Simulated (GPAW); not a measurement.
## AlAs (honeycomb monolayer): G0W0 with GPAW, start to end

Aim: the G0W0 gap of AlAs (honeycomb monolayer) on PBE, step by step.

Program: GPAW 26.7.0. Level of theory: PBE and many-body steps on it, plane waves. Results are calculated unless marked as measured.

This is a report of a sequence of runs, with most program output left out.

## Step 1: Set-up

The cell holds 2 atoms: 1 Al and 1 As. Cell: a = 3.828 Å, b = 3.828 Å, c = 11.400 Å, α = 90.0°, β = 90.0°, γ = 120.0°. Vacuum lies along c.

The start is a generated structure, not a measured one.

## Step 2: Relaxation

This step: GPAW 26.7.0; DFT, PBE, plane waves, PAW.

A relaxation at this level of theory: leftover forces would pass straight into the levels.

File run.py:

```python
import json
import numpy as np
from gpaw.mpi import world
from ase import Atoms
from ase.constraints import FixSymmetry
from ase.filters import FrechetCellFilter
from ase.optimize import BFGS
from gpaw import GPAW, PW, FermiDirac

atoms = Atoms(['Al', 'As'],
    cell=[[3.8276449288, 0.0000000000, 0.0000000000],
      [-1.9138224644, 3.3148377450, 0.0000000000],
      [0.0000000000, 0.0000000000, 11.4000000000]],
    scaled_positions=[[0.3333333333, 0.6666666667, 0.4824561404],
      [0.6666666667, 0.3333333333, 0.5175438596]],
    pbc=(True, True, False))
atoms.set_constraint(FixSymmetry(atoms))
atoms.calc = GPAW(mode=PW(550),
    xc='PBE',
    kpts={'size': (9, 9, 1), 'gamma': True},
    occupations=FermiDirac(0.02),
    convergence={'density': 1e-5},
    txt='relax.txt')
steps = []
opt = BFGS(FrechetCellFilter(atoms, mask=[1, 1, 0, 0, 0, 1]), logfile='bfgs.log')
opt.attach(lambda: steps.append([atoms.get_potential_energy(), atoms.cell[:], atoms.positions.copy(), atoms.get_forces()]))
converged = opt.run(fmax=0.03, steps=50)
res = {'converged': bool(converged), 'steps': steps, 'cell': atoms.cell[:], 'frac': atoms.get_scaled_positions()}

if world.rank == 0:
    with open('result.json', 'w') as f:
        json.dump(res, f, default=lambda x: x.tolist())
```

Command:

```sh
> mpirun -n 4 gpaw python run.py
```

It took 19 s on 4 MPI ranks of Arm Neoverse V1, shared host; peak memory 0.9 GiB.

Step by step:

```
step  energy less that of the first step (eV)  largest force (eV/Å)
   1                                   0.0000                0.5962
   2                                  -0.1979                0.3554
   3                                  -0.3304                0.0664
   4                                  -0.3346                0.0209
   5                                  -0.3347                0.0138
```

The atoms that moved most (Å):

```
atom     dx     dy      dz  length
 Al1  0.000  0.000  -0.025   0.025
 As2  0.000  0.000   0.025   0.025
```

The relaxed structure:

```cif
data_structure
_symmetry_space_group_name_H-M 'P 1'
_symmetry_Int_Tables_number 1
_cell_length_a 4.0633
_cell_length_b 4.0633
_cell_length_c 11.4000
_cell_angle_alpha 90.000
_cell_angle_beta 90.000
_cell_angle_gamma 120.000
_cell_volume 163.00
loop_
_atom_site_label
_atom_site_type_symbol
_atom_site_fract_x
_atom_site_fract_y
_atom_site_fract_z
_atom_site_occupancy
Al1 Al 0.33333 0.66667 0.48029 1
As2 As 0.66667 0.33333 0.51972 1
```

## Step 3: Ground state

The ground-state density comes first.

File run.py:

```python
import json
import numpy as np
from gpaw.mpi import world
from ase import Atoms
from gpaw import GPAW, PW, FermiDirac

atoms = Atoms(['Al', 'As'],
    cell=[[4.0632744722, 0.0000000000, 0.0000000000],
      [-2.0316372361, 3.5188989155, 0.0000000000],
      [0.0000000000, 0.0000000000, 11.4000000000]],
    scaled_positions=[[0.3333333333, 0.6666666667, 0.4802851021],
      [0.6666666667, 0.3333333333, 0.5197158809]],
    pbc=(True, True, False))
calc = GPAW(mode=PW(450),
    xc='PBE',
    kpts={'size': (9, 9, 1), 'gamma': True},
    occupations=FermiDirac(0.001),
    nbands=-7,
    convergence={'density': 1e-6, 'bands': -3},
    maxiter=100,
    txt='gs.txt')
atoms.calc = calc
res = {'energy': atoms.get_potential_energy()}
kpts = calc.get_ibz_k_points()
res['kpts'] = kpts
res['eigenvalues'] = [calc.get_eigenvalues(kpt=k) for k in range(len(kpts))]
res['n_electrons'] = calc.get_number_of_electrons()
calc.write('gs.gpw')

if world.rank == 0:
    with open('result.json', 'w') as f:
        json.dump(res, f, default=lambda x: x.tolist())
```

Command:

```sh
> mpirun -n 4 gpaw python run.py
```

Wall time 4.8 s (4 MPI ranks); peak memory 0.68 GiB.

Numbers from this step:

```
total energy               : -8.355 eV
gap                        : 1.676 eV
k of the valence top       : 0.3333, 0.3333, 0
k of the conduction bottom : 0, 0, 0
least direct gap           : 2.149 eV
```

The gap is indirect, with the least direct gap 0.47 eV higher.

## Step 4: Empty states on the mesh, 9×9×1 mesh, 380 bands

The sums over transitions need many empty states on a uniform mesh; this step solves for them.

File run.py:

```python
import json
import numpy as np
from gpaw.mpi import world
from gpaw import GPAW

calc = GPAW('gs.gpw').fixed_density(kpts={'size': (9, 9, 1), 'gamma': True},
    parallel={'domain': 1, 'band': 1},
    txt='nscf.txt')
calc.diagonalize_full_hamiltonian(nbands=380)
calc.write('full.gpw', mode='all')
res = {}
kpts = calc.get_ibz_k_points()
res['kpts'] = kpts
res['eigenvalues'] = [calc.get_eigenvalues(kpt=k) for k in range(len(kpts))]
res['n_electrons'] = calc.get_number_of_electrons()

if world.rank == 0:
    with open('result.json', 'w') as f:
        json.dump(res, f, default=lambda x: x.tolist())
```

Command:

```sh
> mpirun -n 4 gpaw python run.py
```

The job ended after 2 min (4 MPI ranks; peak memory 4.7 GiB).

Numbers from this step:

```yaml
gap: 1.676 eV
k_of_the_valence_top: 0.3333, 0.3333, 0
k_of_the_conduction_bottom: 0, 0, 0
least_direct_gap: 2.149 eV
k_points_computed: 12
lowest_point_of_the_top_converged_band_above_the_valence_top: 100.7975 eV
```

On this mesh the gap is 1.676 eV.

## Step 5: Screening and self-energy, 9×9×1 mesh, 172 bands, screening to 60 eV

Now the one-shot GW correction: screening in the RPA, then the self-energy of the levels asked for.

This step: G0W0 on PBE, plane waves, PAW.

File run.py:

```python
import json
import numpy as np
from gpaw.mpi import world
from gpaw.response.g0w0 import G0W0

gw = G0W0('full.gpw',
    filename='gw',
    kpts=[0, 6],
    bands=(2, 6),
    ecut=60,
    nbands=172,
    truncation='2D',
    integrate_gamma='sphere',
    q0_correction=True,
    frequencies={'type': 'nonlinear', 'domega0': 0.15, 'omega2': 15.0},
    eta=0.1,
    nblocksmax=True)
gw.calculate()
res = {mode: {k: v for k, v in r.items() if k != 'sigma_eskwn'}
       for mode, r in gw.all_results.items()}

if world.rank == 0:
    with open('result.json', 'w') as f:
        json.dump(res, f, default=lambda x: x.tolist())
```

Command:

```sh
> mpirun -n 4 gpaw python run.py
```

Run time: 1.8 min. Hardware: 4 MPI ranks; peak memory 1.6 GiB.

Numbers from this step:

```
G0W0 gap on the points computed              : 3.213 eV
least direct G0W0 gap on the computed points : 3.395 eV
Z at the valence top                         : 0.7206
Z at the conduction bottom                   : 0.7494
starting gap on the mesh                     : 1.676 eV
k of the valence top                         : 0.3333, 0.3333, 0
k of the conduction bottom                   : 0, 0, 0
```

The gap on the mesh goes from 1.68 eV to 3.21 eV, a correction of +1.54 eV.

Limits: finite bands, cutoff and mesh; no spin-orbit coupling. v1 is the top filled band, c1 the lowest empty one. Levels before and after the correction, in eV, zero at the valence-band top of each column:

```
           conduction bottom  valence top
Kohn-Sham               1.68         0.00
     G0W0               3.21         0.00
```

```
                        level  energy (eV)
Kohn-Sham             Γ v2-v1       -0.572
Kohn-Sham                Γ c1        1.676
Kohn-Sham                Γ c2        3.737
Kohn-Sham  (0.333 0.333 0) v2       -3.189
Kohn-Sham  (0.333 0.333 0) v1        0.000
Kohn-Sham  (0.333 0.333 0) c1        2.149
Kohn-Sham  (0.333 0.333 0) c2        5.038
     G0W0             Γ v2-v1       -0.498
     G0W0                Γ c1        3.213
     G0W0                Γ c2        4.878
     G0W0  (0.333 0.333 0) v2       -3.234
     G0W0  (0.333 0.333 0) v1        0.000
     G0W0  (0.333 0.333 0) c1        3.395
     G0W0  (0.333 0.333 0) c2        6.196
```

## Step 6: Where the time went

Times are wall times on 4 MPI ranks of Arm Neoverse V1, shared host, good to a factor of about two.

```
                     step     time  share  memory (GiB)
               relaxation     19 s    8 %           0.9
             ground state    4.8 s    2 %          0.68
 empty states on the mesh    2 min   47 %           4.7
screening and self-energy  1.8 min   43 %           1.6
```

## Step 7: What came out

- PBE gap: 1.68 eV, indirect
- G0W0 gap on the mesh: 3.21 eV
- GW settings: 9×9×1 mesh, 172 bands, screening to 60 eV, full frequency, Hilbert transform
- known limits: not at the basis limit; no spin-orbit coupling

What this shows: G0W0 moves the gap on the mesh from 1.68 eV to 3.21 eV (+1.54 eV), with Z of 0.72 and 0.75 at the edges. Only 2 of the mesh's irreducible points were corrected, so a valley elsewhere could overtake. Bands and cutoff are finite, so the gap is not at the basis limit. The miss can reach some tenths of an eV and take either sign; the mesh is an error of its own. These stock PAW sets were not made for GW; the filled d or f shell of As lies in the frozen core, which bears on start and correction. In the G0W0 run levels were corrected at 2 k points alone, so a gap called «on the mesh» is the least over those, and an edge elsewhere would be missed. The many-body steps are scalar-relativistic: spin-orbit coupling is not in them.

[Paths, hosts, dates, memory and timing lines, banners, echoed tables and standing remarks are left out of the program output.]

[Logs are printed without paths, hosts, clocks, repeated set-up lines and the standing remarks that a program may print on its own settings, such as how far it seeks lower states.]

[Runs of the session that timed out or met a known fault of the program may be left out.]

[Hosts, paths, dates, database ids (printed as entryN), source tags and the programs' standing remarks are cut or masked in the printed files.]
